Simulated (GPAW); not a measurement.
Computed results, one entry a study.

**Work function of Mo2NCl2 MXene monolayer at several levels**

The cell holds 5 atoms: 2 Cl, 2 Mo and 1 N. Its edges and angles: a = 2.971 Å, b = 2.971 Å, c = 22.405 Å, α = 90.0°, β = 90.0°, γ = 120.0°. Vacuum lies along c.

```
method                              : GPAW, PAW setups; slab in vacuum (and 2 further levels or steps)
program                             : GPAW 26.7.0
settings of one run                 : mode pw, cutoff 500 eV, PBE, k mesh (12, 12), fermi-dirac smearing, smearing width 0.05 eV, nbands 160, dipole on, probe 5.8 Å, vac 8 Å
cost                                : 10 runs, 40 min in all on 1 thread of Arm Neoverse V1, shared host (the runs of this entry)
notes                               : This run has no spin polarisation, although Mo can carry a moment. The cell holds an odd number of electrons, so without spin polarisation it must come out metallic and without a moment, whatever its true state. The layer’s cell and atoms come from the relaxation; spin-orbit coupling and temperature are left out.
work function, upper and lower face : 4.311 and 4.304 eV
dipole along the normal             : -2.2e-4 e Å, near the numerical noise
```

With plane waves and PBE the work function is 4.31 eV on the upper face and 4.30 eV on the lower. Over the sound runs of the table the upper face's work function spans 4.202 (revPBE) to 4.807 eV (vdW-DF2).

[Logs are printed without paths, hosts, clocks, repeated set-up lines and the standing remarks that a program may print on its own settings, such as how far it seeks lower states.]

[Hosts, paths, dates, database ids (printed as entryN), source tags and the programs' standing remarks are cut or masked in the printed files.]
